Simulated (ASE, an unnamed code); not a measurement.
**What do other settings change for graphene/h-AlN heterobilayer (68 atoms)?**

The cell holds 68 atoms: 42 C, 13 Al and 13 N. Its edges and angles: a = 11.279 Å, b = 11.279 Å, c = 19.440 Å, α = 90.0°, β = 90.0°, γ = 120.0°. It derives from C and AlN. 21 cells of graphene (a = 2.46 Å, strained +0.05 %) and 13 cells of h-AlN (a = 3.13 Å, -0.05 %) on one hexagonal cell, twist 57.00 deg; facing planes 3.44 Å apart; 16 Å of vacuum; displaced by a Gaussian of 0.01 Å. Regions: layer 1, 42 atoms (42 C); layer 2, 26 atoms (13 Al and 13 N). Vacuum lies along c.

Geometry: as in the input.

Reference run: Kohn-Sham DFT, PBE+D3(BJ), PAW (set soft_2), plane waves (unnamed code), cutoff 420 eV, k-mesh 2×2×1, fermi-dirac smearing of 0.025 eV.

- r.m.s. force component: 0.4778 eV/Å
- SCF cycles: 13
- time: 6.6 min on 4 threads of Arm Neoverse V1, shared host

In doubt: Bader basins on short bonds can need a finer grid (in some of the runs), which bears on Bader charges.

Q: Estimate how much each variant changes the results, and its time and memory.
- support functions low
- isolated slab (cell lengthened by the program)
- k-mesh 3×3×1
- functional r2SCAN+D3(BJ) (500 eV)

Each row is set against the plane-wave reference (Kohn-Sham DFT, PBE+D3(BJ), PAW (set soft_2), plane waves; r.m.s. force component 0.478 eV/Å). Energies are set beside the reference only for runs with its functional, potentials and electron count. Times are for 4 threads of Arm Neoverse V1, shared host. The reference's time includes Bader charges, the DOS, ELF and grids, which some other runs skip.

| run | Δ force, r.m.s. (meV/Å) | share of r.m.s. force (%) | Δ energy (meV/atom) | cycles | time | host memory (GiB) |
| --- | --- | --- | --- | --- | --- | --- |
| reference | - | - | - | 13 | 6.6 min | 6.5 |
| support functions low | 0.48 | 0.101 | -3.44 | 13 | 98 s | 3.2 |
| isolated slab (cell lengthened by the program) | 2.70 | 0.566 | 0.212 | 12 | 3.3 min | 6.3 |
| k-mesh 3×3×1 | 41.0 | 8.59 | -3.19 | 10 | 3.2 min | 6.0 |
| functional r2SCAN+D3(BJ) (500 eV) | 15.7 | 3.29 | - | 12 | 3.3 min | 7.4 |

The change to functional r2SCAN+D3(BJ) (500 eV) moves the forces by 16 meV/Å r.m.s. (3.3 %). Among numerical settings the force difference runs from 0.48 meV/Å (support functions low) to 41 meV/Å (k-mesh 3×3×1). The tighter setting k-mesh 3×3×1 moves forces by 8.6 %, so the reference isn't converged in that respect. Differences between support functions and plane waves include what basis error the plane-wave run still has. The slab bears a dipole and has periodic images along its normal, so a spurious field crosses the vacuum.

[Hosts, paths, dates, database ids (printed as entryN), source tags and the programs' standing remarks are cut or masked in the printed files.]
